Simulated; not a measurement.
## SiNi, the end x = 0 of the MnP-type NiSi-PtSi line (64 atoms): geometry optimisation

How does SiNi, the end x = 0 of the MnP-type NiSi-PtSi line (64 atoms) relax, and what do bonds and levels look like afterwards?

Main program and level: unnamed code; Kohn-Sham DFT, PBE, PAW (set soft_2), plane waves.

## 1. Set-up

The cell holds 64 atoms: 32 Ni and 32 Si. Cell: a = 10.380 Å, b = 6.700 Å, c = 11.260 Å, α = 90.0°, β = 90.0°, γ = 90.0°. It derives from SiNi (MnP-type NiSi-PtSi), repeated 2×2×2. MnP-type NiSi-PtSi: 64 atoms, 0 of 32 Ni sites given to Pt at random, cell and internal coordinates interpolated linearly between the end members (Vegard's rule); not relaxed, displaced by a Gaussian of 0.02 Å. Lattice constants are starting values near those of PBE.

What the set-up can't give: The host structure and its lattice constant were typed by rule, without a check against the phase diagram. The main run has no spin polarisation, so moments on Ni can't form in it, and no Hubbard term.

## 2. Single point at the start

The forces at the start show how far the geometry lies from a minimum of this functional.

File input.yaml:

```yaml
crystal:
  lattice:
    - [10.38, 0.0, 0.0]
    - [0.0, 6.7, 0.0]
    - [0.0, 0.0, 11.26]
  atoms:
    - { symbol: Ni, position: [0.00703, 0.12317, 0.09281] }
    - { symbol: Ni, position: [0.24403, 0.37758, 0.33966] }
    - { symbol: Ni, position: [0.49946, 0.37273, 0.40682] }
    - { symbol: Ni, position: [0.25342, 0.12936, 0.15259] }
    - { symbol: Si, position: [0.08888, 0.12385, 0.29531] }
    - { symbol: Si, position: [0.15838, 0.37449, 0.04174] }
    - { symbol: Si, position: [0.41058, 0.37674, 0.20475] }
    - { symbol: Si, position: [0.34171, 0.12769, 0.45759] }
    - { symbol: Ni, position: [0.00564, 0.12296, 0.59353] }
    - { symbol: Ni, position: [0.2443, 0.3742, 0.84469] }
    - { symbol: Ni, position: [0.49477, 0.37382, 0.90503] }
    - { symbol: Ni, position: [0.25227, 0.123, 0.65623] }
    - { symbol: Si, position: [0.08735, 0.1257, 0.79625] }
    - { symbol: Si, position: [0.16193, 0.37443, 0.54172] }
    - { symbol: Si, position: [0.40906, 0.38005, 0.70679] }
    - { symbol: Si, position: [0.33827, 0.12557, 0.96043] }
    - { symbol: Ni, position: [0.00413, 0.62684, 0.09428] }
    - { symbol: Ni, position: [0.24542, 0.87159, 0.34313] }
    - { symbol: Ni, position: [0.4957, 0.87675, 0.40774] }
    - { symbol: Ni, position: [0.25569, 0.62585, 0.15782] }
    - { symbol: Si, position: [0.08805, 0.62874, 0.29421] }
    - { symbol: Si, position: [0.15993, 0.87646, 0.04317] }
    - { symbol: Si, position: [0.41268, 0.87954, 0.21058] }
    - { symbol: Si, position: [0.33681, 0.62069, 0.4558] }
    - { symbol: Ni, position: [0.00421, 0.62762, 0.59431] }
    - { symbol: Ni, position: [0.2422, 0.87409, 0.84522] }
    - { symbol: Ni, position: [0.49654, 0.87727, 0.90586] }
    - { symbol: Ni, position: [0.25351, 0.62556, 0.65698] }
    - { symbol: Si, position: [0.08988, 0.62536, 0.79211] }
    - { symbol: Si, position: [0.16123, 0.87536, 0.54531] }
    - { symbol: Si, position: [0.41281, 0.87555, 0.70603] }
    - { symbol: Si, position: [0.33827, 0.62626, 0.95684] }
    - { symbol: Ni, position: [0.50324, 0.12513, 0.09265] }
    - { symbol: Ni, position: [0.74744, 0.37367, 0.34592] }
    - { symbol: Ni, position: [0.99688, 0.37677, 0.40431] }
    - { symbol: Ni, position: [0.75423, 0.12721, 0.15456] }
    - { symbol: Si, position: [0.58899, 0.1251, 0.29086] }
    - { symbol: Si, position: [0.66111, 0.37753, 0.04177] }
    - { symbol: Si, position: [0.91118, 0.37108, 0.20663] }
    - { symbol: Si, position: [0.83639, 0.12835, 0.45743] }
    - { symbol: Ni, position: [0.50385, 0.12269, 0.59601] }
    - { symbol: Ni, position: [0.74989, 0.36945, 0.84595] }
    - { symbol: Ni, position: [0.99924, 0.37601, 0.90412] }
    - { symbol: Ni, position: [0.75556, 0.12446, 0.65518] }
    - { symbol: Si, position: [0.58713, 0.12664, 0.79471] }
    - { symbol: Si, position: [0.6593, 0.37655, 0.54127] }
    - { symbol: Si, position: [0.91205, 0.37514, 0.70637] }
    - { symbol: Si, position: [0.8393, 0.12759, 0.95803] }
    - { symbol: Ni, position: [0.50492, 0.62541, 0.09389] }
    - { symbol: Ni, position: [0.74729, 0.87569, 0.34496] }
    - { symbol: Ni, position: [0.9955, 0.86773, 0.4081] }
    - { symbol: Ni, position: [0.75811, 0.62632, 0.15607] }
    - { symbol: Si, position: [0.58924, 0.62464, 0.29333] }
    - { symbol: Si, position: [0.65834, 0.87346, 0.04153] }
    - { symbol: Si, position: [0.91098, 0.87411, 0.20758] }
    - { symbol: Si, position: [0.83916, 0.62794, 0.45708] }
    - { symbol: Ni, position: [0.50812, 0.61934, 0.5926] }
    - { symbol: Ni, position: [0.74784, 0.88255, 0.84331] }
    - { symbol: Ni, position: [0.99618, 0.87432, 0.90861] }
    - { symbol: Ni, position: [0.75335, 0.62703, 0.65568] }
    - { symbol: Si, position: [0.58705, 0.62594, 0.79419] }
    - { symbol: Si, position: [0.66299, 0.87467, 0.5422] }
    - { symbol: Si, position: [0.91158, 0.87572, 0.7072] }
    - { symbol: Si, position: [0.83936, 0.62846, 0.95736] }
kpoints:
  mp_grid: { grid: [2, 3, 2] }
hamiltonian:
  xc: pbe
scf:
  occupations: { method: fermi_dirac, width: 0.1 }
output:
  forces: true
```

Started as:

```
> dft run input.yaml --threads 6 --pin off --max-ram 102400MiB --backend cuda --events-out ev --progress --plain --runs-dir out
```

Numbers of over 12 decimals in the logs are rounded to 6 here.

The log of the run:

```text
Engine: dft, x86_64-unknown-linux-gnu
Pseudopotentials: kind: paw
Pseudopotential: Ni, paw, valence charge 18, recommended cutoff 420 eV (normal), Ni.paw
Pseudopotential: Si, paw, valence charge 4, recommended cutoff 420 eV (normal), Si.paw
Functional definition: PBE
  parameter kappa = 0.804
  parameter beta = 0.066725
  exchange = pbe_x(kappa = kappa, mu = beta*pi^2/3)
  correlation = pbe_c(beta = beta)
concurrent solve slots: 4 of 6 are kept, ahead of what memory takes: no pass of the eigensolver takes more rounds on 4
device memory: the entry about to start is reckoned to put 14.4 GiB on a device that reports 70.8 GiB free
GPU FFT provider: cuFFT
GPU libraries: cuBLAS 13.8.2, cuFFT 12.4.0, cuSOLVER 12.3.4
Crystal: 64 atoms, lattice volume = 783.088 Å³
Basis set: ecut = 420 eV, 15273 PW (Γ), exchange–correlation on 144×90×160 points (8 copies of the dense FFT grid, shifted against one another)
Bands: 416, of which v1, the nominal top of the filled ones, is band 352 counted from 1 (351 counted from 0)
Symmetry: 1 space group operations
Space group: P1 (ITA 1), of the structure as read, at distance tolerance 9.2e-5 Å
k-points: 8 of 12 (time reversal used)
Non-local potential: Ni, projectors of the file, l = 0: 3, l = 1: 2, l = 2: 3, l = 3: 1
Non-local potential: Si, projectors of the file, l = 0: 2, l = 1: 2, l = 2: 2
PAW form: soft (Blöchl's): semilocal exchange-correlation on the pseudo side does not see the compensation charge
PAW one-centre angular grid: Ni, 590 points (default); XC on 64 Gauss nodes
PAW one-centre angular grid: Si, 110 points (default); XC on 64 Gauss nodes
Initial density: superposition of atomic densities (neutral atoms: chi_scale 0, normalization atom), corrected by the library's trained network
Initial wavefunctions: pseudopotential atomic-orbital guess
GPU buffer pool allocated for 259200 grid points (all kernels)
GPU transforms: local potential and band sums: pruned to the plane-wave sphere, on 72×45×75
Functional: x = pbe(κ = 0.804, μ = 0.219515), c = pbe(β = 0.066725)
SCF iter   1: F=—  HF=-207249.380017 eV  |F-HF|=—  |Δ(HF+E_count)|=         —  Δρ=4.61e-3  dr2=4.49e-2  ethr=1.77e-3  ⟨swp⟩=5.8  Hψ=12431  notcnv=0  defer=75
preconditioner: auto → Kerker (q_TF=auto, 2.680 Å⁻¹)  [metal: Δε(μ)=0.157 eV  Ē_g=6.640 eV  σ=0.100 eV  W_gap=0.37  n_scr=264 (ndim 8)  ℏωp=28.1 eV  f_vac=0.000  D(μ)=14.68/eV (n_scr^D=74)]
SCF iter   2: F=—  HF=-207249.369240 eV  |F-HF|=—  |Δ(HF+E_count)|=   1.08e-2  Δρ=2.30e-3  dr2=1.69e-2  ethr=6.38e-6  ⟨swp⟩=2.0  Hψ=6629  notcnv=0  defer=89
SCF iter   3: F=—  HF=-207249.372998 eV  |F-HF|=—  |Δ(HF+E_count)|=   3.76e-3  Δρ=7.84e-4  dr2=3.35e-3  ethr=2.39e-6  ⟨swp⟩=2.0  Hψ=4359  notcnv=0  defer=89
SCF iter   4: F=—  HF=-207249.377001 eV  |F-HF|=—  |Δ(HF+E_count)|=   4.00e-3  Δρ=2.13e-4  dr2=5.22e-4  ethr=4.76e-7  ⟨swp⟩=2.0  Hψ=4149  notcnv=0  defer=89
SCF iter   5: F=—  HF=-207249.367928 eV  |F-HF|=—  |Δ(HF+E_count)|=   9.07e-3  Δρ=5.12e-5  dr2=4.94e-5  ethr=7.42e-8  ⟨swp⟩=2.0  Hψ=4762  notcnv=0  defer=89
SCF iter   6: F=—  HF=-207249.373294 eV  |F-HF|=—  |Δ(HF+E_count)|=   5.37e-3  Δρ=2.74e-5  dr2=1.01e-5  ethr=7.02e-9  ⟨swp⟩=2.0  Hψ=4751  notcnv=0  defer=89
SCF iter   7: F=—  HF=-207249.373294 eV  |F-HF|=—  |Δ(HF+E_count)|=   2.15e-7  Δρ=1.62e-5  dr2=2.11e-6  ethr=1.44e-9  ⟨swp⟩=1.0  Hψ=3120  notcnv=0  defer=89
SCF iter   8: F=—  HF=-207249.373294 eV  |F-HF|=—  |Δ(HF+E_count)|=   2.01e-7  Δρ=4.63e-6  dr2=3.57e-7  ethr=2.99e-10  ⟨swp⟩=2.0  Hψ=4345  notcnv=0  defer=89
SCF iter   9: F=-207249.373294 eV  HF=-207249.373294 eV  |F-HF|=7.71e-8  |Δ(HF+E_count)|=   1.97e-8  Δρ=3.37e-6  dr2=8.31e-8  ethr=1.42e-11  ⟨swp⟩=4.0  Hψ=10912  notcnv=0
SCF 1 converged in 9 iterations: F = -207249.373294 eV  dr2 = 8.31e-8
  greatest PAW one-centre occupation: 1.000 electrons in one spin orbital (limit 2), on the Ni atom at site 1 (counted from 0), in its partial waves of l = 1
SCF converged after 9 iterations
Free energy (F): -207249.373294 eV
Harris-Foulkes:  -207249.373294 eV  (|F-HF|=7.71e-8)
Internal energy: -207248.859810 eV  (E = F + TS)
E sigma→0 (E₀):  -207249.116552 eV
Entropy (-TS):   -0.513484 eV (-8.023 meV/atom)
Fermi energy:    14.483350 eV
--- Per-component energies (eV) ---
  E_band       = -10537.983022
  E_kinetic    = 10469.985279
  E_local      = -143246.903794  (includes V_loc(G=0)·N_el)
  E_nonlocal   = 21093.021761
  E_hartree    = 61559.168396
  E_xc         = -4549.124181
  E_vxc        = -5089.925477  (∫ρ·V_xc dr)
  E_paw        = -68549.937671  (= ΣΔE_a)
  E_vpaw       = -16882.408196  (= ΣTr[D̂ρ^β])
  E_aug_tail   = 0.018151  (compensation charges beyond the density's cutoff)
  E_ewald      = -84025.087751
  E_smearing   = -0.513484  (= −TS)
  E_closure    = -0.000000  (closes the sum)
  Σ components = -207249.373294   (vs F -207249.373294, Δ=0.00e0)
--- Forces (eV/Å), atoms counted from 1 ---
  atom   1  Ni    -0.39738587     0.03933467     0.14960483
  atom   2  Ni     0.22105133    -0.24795466     0.33353531
  atom   3  Ni    -0.42501301     0.08540936    -0.27593970
  atom   4  Ni    -0.03201294    -0.21650384     0.57406955
  atom   5  Si     0.14764781    -0.10799788    -0.33934547
  atom   6  Si     0.19945645     0.33782584     0.06469870
  atom   7  Si    -0.01264393    -0.04999573     0.34566376
  atom   8  Si    -0.25400497    -0.10690384     0.00408654
  atom   9  Ni    -0.20797328     0.15642980    -0.03662549
  atom  10  Ni     0.23408940     0.01926908    -0.09323166
  atom  11  Ni     0.03089424     0.17257902     0.22306532
  atom  12  Ni     0.14011685     0.17467910     0.11862030
  atom  13  Si     0.26097869    -0.17269344    -0.52336979
  atom  14  Si    -0.16990383    -0.00241677    -0.13318165
[...]
atom  63  Si    -0.07864692    -0.00604093     0.22749358
  atom  64  Si     0.02289039    -0.11692945     0.01331363
  max |Σ_I F_I| component: 1.92e-5 eV/Å
```

It took 5.9 s on 1 × NVIDIA H100 80GB HBM3 with 6 threads of AMD EPYC 7R13 (Zen 3), shared host; peak memory 1.3 GiB.

In the SCF lines HF is the Harris–Foulkes energy and dr2 the Hartree energy of the density residual, in eV; the loop may stop once dr2 is under the threshold and the program's other checks hold. Hψ counts applications of the Hamiltonian.

That memory is the host's; the program planned up to 14.4 GiB on the GPU.

Numbers from this run:

```yaml
free_energy: -207249.3733 eV
free_energy_per_atom: -3238.2715 eV/atom
scf_cycles: 9
r_m_s_force_component: 0.2244 eV/Å
longest_force: 0.6676 eV/Å
fermi_energy: 14.48 eV
```

The r.m.s. force component of 0.22 eV/Å sets the starting point.

Length of the force by element:

| element | coordination | atoms | mean length of the force (eV/Å) | spread | least | most |
| --- | --- | --- | --- | --- | --- | --- |
| Ni | all | 32 | 0.355 | 0.146 | 0.148 | 0.668 |
| Si | all | 32 | 0.362 | 0.154 | 0.114 | 0.642 |

## 3. Cell and atoms relaxed

The cell is relaxed with the atoms, since the starting lattice needn't suit this functional.

Changes to input.yaml since step 2:

```diff
@@ -15 +15,5 @@
   forces: true
+relax:
+  f_tol: 0.04
+  max_steps: 150
+  cell: {}
```

The log of the run:

```text
[...]
GPU FFT provider: cuFFT
GPU libraries: cuBLAS 13.8.2, cuFFT 12.4.0, cuSOLVER 12.3.4
Crystal: 64 atoms, lattice volume = 783.088 Å³
Basis set: ecut = 420 eV, 15273 PW (Γ), exchange–correlation on 144×90×160 points (8 copies of the dense FFT grid, shifted against one another)
Bands: 423, of which v1, the nominal top of the filled ones, is band 352 counted from 1 (351 counted from 0)
Symmetry: 1 space group operations
[...]
k-points: 8 of 12 (time reversal used)
[...]
GPU buffer pool allocated for 259200 grid points (all kernels)
[...]
SCF iter   1: F=—  HF=-207249.379211 eV  |F-HF|=—  |Δ(HF+E_count)|=         —  Δρ=4.60e-3  dr2=4.53e-2  ethr=1.77e-3  ⟨swp⟩=5.8  Hψ=12637  notcnv=0  defer=92
[...]
SCF iter   9: F=-207249.373294 eV  HF=-207249.373294 eV  |F-HF|=6.16e-8  |Δ(HF+E_count)|=   1.72e-8  Δρ=2.81e-6  dr2=6.59e-8  ethr=1.42e-11  ⟨swp⟩=3.9  Hψ=10073  notcnv=0
SCF 1 converged in 9 iterations: F = -207249.373294 eV  dr2 = 6.59e-8
[...]
relax step   1: F+E_penalty+E_count = -207249.37329394 eV  Δ(F+E_penalty+E_count) = +0.000e0 eV  max|allowed force component| = 5.741e-1 eV/Å  Δτ_max = 0.0000 Å  P = -0.135 GPa  Ω = 783.088 Å³  (9 SCF iters, dr2 threshold 1.00e-7 eV, accepted)
[...]
relax step   2: F+E_penalty+E_count = -207249.61011273 eV  Δ(F+E_penalty+E_count) = -2.368e-1 eV  max|allowed force component| = 3.880e-1 eV/Å  Δτ_max = 0.0260 Å  P = -0.081 GPa  Ω = 782.635 Å³  energy of the carried Pulay correction = +1.320e-4 eV  (6 SCF iters, dr2 threshold 6.40e-6 eV, accepted)
[...]
relax step   3: F+E_penalty+E_count = -207249.78652258 eV  Δ(F+E_penalty+E_count) = -1.764e-1 eV  max|allowed force component| = 1.028e-2 eV/Å  Δτ_max = 0.0478 Å  P = +0.065 GPa  Ω = 782.154 Å³  energy of the carried Pulay correction = +2.726e-4 eV  (7 SCF iters, dr2 threshold 6.40e-6 eV, accepted)
[...]
relax step   4: F+E_penalty+E_count = -207249.78840508 eV  Δ(F+E_penalty+E_count) = -1.882e-3 eV  max|allowed force component| = 3.757e-3 eV/Å  Δτ_max = 0.0043 Å  P = +0.028 GPa  Ω = 782.254 Å³  energy of the carried Pulay correction = +2.433e-4 eV  (6 SCF iters, dr2 threshold 7.64e-8 eV, accepted)
[...]
relax step   5: F+E_penalty+E_count = -207249.78862893 eV  Δ(F+E_penalty+E_count) = -2.238e-4 eV  max|allowed force component| = 1.600e-3 eV/Å  Δτ_max = 0.0018 Å  P = -0.008 GPa  Ω = 782.445 Å³  energy of the carried Pulay correction = +1.875e-4 eV  (6 SCF iters, dr2 threshold 1.22e-8 eV, accepted)
[...]
relax step   6: F+E_penalty+E_count = -207249.78869741 eV  Δ(F+E_penalty+E_count) = -6.849e-5 eV  max|allowed force component| = 1.622e-3 eV/Å  Δτ_max = 0.0000 Å  P = -0.006 GPa  Ω = 782.445 Å³  stress off target by 1.94e-2 GPa  SCF on the basis re-selected at this cell (its energy is not comparable with the rows above)  (6 SCF iters)
basis re-selected at this cell: Δ(F+E_penalty+E_count) = -6.849e-5 eV, ΔP = +0.002 GPa vs the last step (what re-selecting the basis moved, of the pressure what is left beyond the Pulay correction that the steps carried, after the strain that the cell walked since its last selection, [...]
SCF converged after 6 iterations
Free energy (F): -207249.788697 eV
[...]
Internal energy: -207249.331936 eV  (E = F + TS)
E sigma→0 (E₀):  -207249.560317 eV
Entropy (-TS):   -0.456761 eV (-7.137 meV/atom)
Fermi energy:    14.536073 eV
[...]
--- Forces (eV/Å), atoms counted from 1 ---
  atom   1  Ni     0.00104469    -0.00027745    -0.00029040
  atom   2  Ni    -0.00094817     0.00032815    -0.00124836
  atom   3  Ni    -0.00005251    -0.00046406     0.00010165
  atom   4  Ni     0.00069598     0.00011765    -0.00018743
  atom   5  Si     0.00060615    -0.00063075     0.00061707
  atom   6  Si    -0.00088198    -0.00052653    -0.00072442
  atom   7  Si    -0.00050668    -0.00082556    -0.00007736
  atom   8  Si     0.00091931     0.00053809    -0.00025241
  atom   9  Ni     0.00106349     0.00029218    -0.00078776
  atom  10  Ni    -0.00061740    -0.00004820     0.00022095
  atom  11  Ni    -0.00073913    -0.00034723    -0.00064786
  atom  12  Ni     0.00065009     0.00023270     0.00005490
  atom  13  Si     0.00078353     0.00030887     0.00083492
  atom  14  Si    -0.00071857    -0.00017247     0.00033986
[...]
atom  63  Si    -0.00091235     0.00010844    -0.00033999
  atom  64  Si     0.00112695    -0.00016159    -0.00081124
  max |Σ_I F_I| component: 2.55e-7 eV/Å
--- Stress (GPa, compression-positive) ---
        0.013492       0.000242       0.000782
        0.000242      -0.013178       0.001516
        0.000782       0.001516      -0.018998
  P = ⅓ Tr σ = -0.0062 GPa (-0.062 kbar)
--- Band table (eV; the first three rows and the last of 8) ---
[...]
--- Relaxed structure (5 steps of the walk, 5 accepted, 1 SCFs on fresh bases) ---
  F+E_penalty+E_count = -207249.78869741 eV   max|allowed force component| = 1.622e-3 eV/Å   (the final SCF, on the basis selected at the relaxed cell)
  cell:  # Å, volume = 782.4452 Å³
    - [10.480293, -7.589778654075338e-6, -3.871095672693284e-5]
    - [-4.898990075366547e-6, 6.593093, -3.8590264797330596e-5]
    - [-4.1992810476422324e-5, -6.48546838235735e-5, 11.323777]
  atoms:
    - { symbol: Ni, position: [0.00373502, 0.125409, 0.094162] }
    - { symbol: Ni, position: [0.246576, 0.375391, 0.344174] }
    - { symbol: Ni, position: [0.496565, 0.375410, 0.405989] }
    - { symbol: Ni, position: [0.253740, 0.125395, 0.155990] }
[...]
- { symbol: Si, position: [0.839927, 0.625400, 0.960363] }
```

Run time: 19 s. Hardware: 1 × NVIDIA H100 80GB HBM3 with 6 threads; peak memory 1.4 GiB; 43 s of CPU time.

That memory is the host's; the program planned up to 14.5 GiB on the GPU.

The program notes that the band table was not solved further than the SCF left it.

Relaxation path:

```csv
step,energy less that of the first step (eV),largest force component (eV/Å),pressure (GPa),volume (Å³)
1,0.0000,0.5741,-0.14,783.09
2,-0.2368,0.3880,-0.08,782.64
3,-0.4132,0.0103,0.06,782.15
4,-0.4151,0.0038,0.03,782.25
5,-0.4153,0.0016,-0.01,782.45
6*,-0.4154,0.0016,-0.01,782.45
```

Relaxation steps marked * repeat the geometry before them on a plane-wave basis chosen anew for their cell, so energy and pressure can jump there.

| cell as run | before | after | change |
| --- | --- | --- | --- |
| a (Å) | 10.380 | 10.480 | +1.0 % |
| b (Å) | 6.700 | 6.593 | -1.6 % |
| c (Å) | 11.260 | 11.324 | +0.6 % |
| volume (Å³/atom) | 12.24 | 12.23 | -0.1 % |

The atoms that moved most (Å, as changes of fractional coordinates times the final cell):

```
atom      dx      dy      dz  length
Si13   0.027  -0.002  -0.073   0.078
Si24   0.033   0.031   0.052   0.068
 Si5   0.011   0.010  -0.063   0.064
 Si7  -0.002  -0.009   0.063   0.064
Ni57  -0.046   0.040   0.018   0.063
Si45   0.029  -0.008  -0.055   0.063
Si30  -0.009   0.000  -0.062   0.063
 Ni2   0.027  -0.014   0.051   0.059
```

The relaxation changed the energy by -6.49 meV/atom, and atoms moved by 0.041 Å r.m.s., 0.078 Å at most.

## 4. Structure statistics after relaxation

Density 5.89 g/cm³, 12.23 Å³ an atom.

Pair distribution functions g(r), in bins of 0.1 Å:

| r (Å) | total | Ni-Ni | Ni-Si | Si-Si |
| --- | --- | --- | --- | --- |
| 2.15 | 0.00 | 0.00 | 0.00 | 0.00 |
| 2.25 | 1.88 | 0.00 | 3.76 | 0.00 |
| 2.35 | 5.32 | 0.00 | 10.60 | 0.00 |
| 2.45 | 3.31 | 0.00 | 6.62 | 0.00 |
| 2.55 | 0.00 | 0.00 | 0.00 | 0.00 |
| 2.65 | 2.72 | 5.44 | 0.00 | 5.44 |
| 2.75 | 1.31 | 5.24 | 0.00 | 0.00 |
| 2.85 | 0.00 | 0.00 | 0.00 | 0.00 |
| 2.95 | 0.00 | 0.00 | 0.00 | 0.00 |
| 3.05 | 0.00 | 0.00 | 0.00 | 0.00 |
| 3.15 | 0.00 | 0.00 | 0.00 | 0.00 |
| 3.25 | 2.72 | 3.63 | 0.00 | 7.26 |
| 3.35 | 1.71 | 0.00 | 0.00 | 6.83 |
| 3.45 | 0.00 | 0.00 | 0.00 | 0.00 |
| 3.55 | 0.76 | 0.00 | 1.52 | 0.00 |
| 3.65 | 0.00 | 0.00 | 0.00 | 0.00 |
| 3.75 | 0.00 | 0.00 | 0.00 | 0.00 |
| 3.85 | 1.98 | 2.59 | 1.33 | 2.66 |
| 3.95 | 0.00 | 0.00 | 0.00 | 0.00 |
| 4.05 | 3.57 | 0.00 | 7.15 | 0.00 |
| 4.15 | 1.14 | 4.57 | 0.00 | 0.00 |
| 4.25 | 2.15 | 8.62 | 0.00 | 0.00 |
| 4.35 | 0.00 | 0.00 | 0.00 | 0.00 |
| 4.45 | 0.49 | 0.00 | 0.97 | 0.00 |
| 4.55 | 0.47 | 0.00 | 0.00 | 1.86 |
| 4.65 | 0.91 | 0.00 | 0.00 | 3.64 |
| 4.75 | 1.71 | 0.00 | 3.42 | 0.00 |
| 4.85 | 1.23 | 0.00 | 2.46 | 0.00 |
| 4.95 | 0.00 | 0.00 | 0.00 | 0.00 |
| 5.05 | 0.76 | 0.00 | 1.51 | 0.00 |
| 5.15 | 0.00 | 0.00 | 0.00 | 0.00 |
| 5.25 | 2.14 | 1.43 | 2.85 | 1.43 |
| 5.35 | 1.01 | 1.35 | 0.00 | 2.69 |
| 5.45 | 0.33 | 0.00 | 0.66 | 0.00 |
| 5.55 | 2.20 | 0.00 | 3.14 | 2.50 |
| 5.65 | 1.53 | 2.44 | 0.00 | 3.67 |
| 5.75 | 0.59 | 0.00 | 0.00 | 2.37 |
| 5.85 | 0.85 | 1.15 | 1.13 | 0.00 |
| 5.95 | 0.27 | 1.09 | 0.00 | 0.00 |
| 6.05 | 0.80 | 1.05 | 0.00 | 2.13 |
| 6.15 | 1.54 | 2.04 | 1.04 | 2.04 |
| 6.25 | 0.50 | 2.01 | 0.00 | 0.00 |
| 6.35 | 1.45 | 1.95 | 1.93 | 0.00 |
| 6.45 | 1.17 | 0.93 | 1.89 | 0.00 |

(Part 1 of 2 ends here.)

[Logs are printed without paths, hosts, clocks, repeated set-up lines and the standing remarks that a program may print on its own settings, such as how far it seeks lower states.]

[Hosts, paths, dates, database ids (printed as entryN), source tags and the programs' standing remarks are cut or masked in the printed files.]
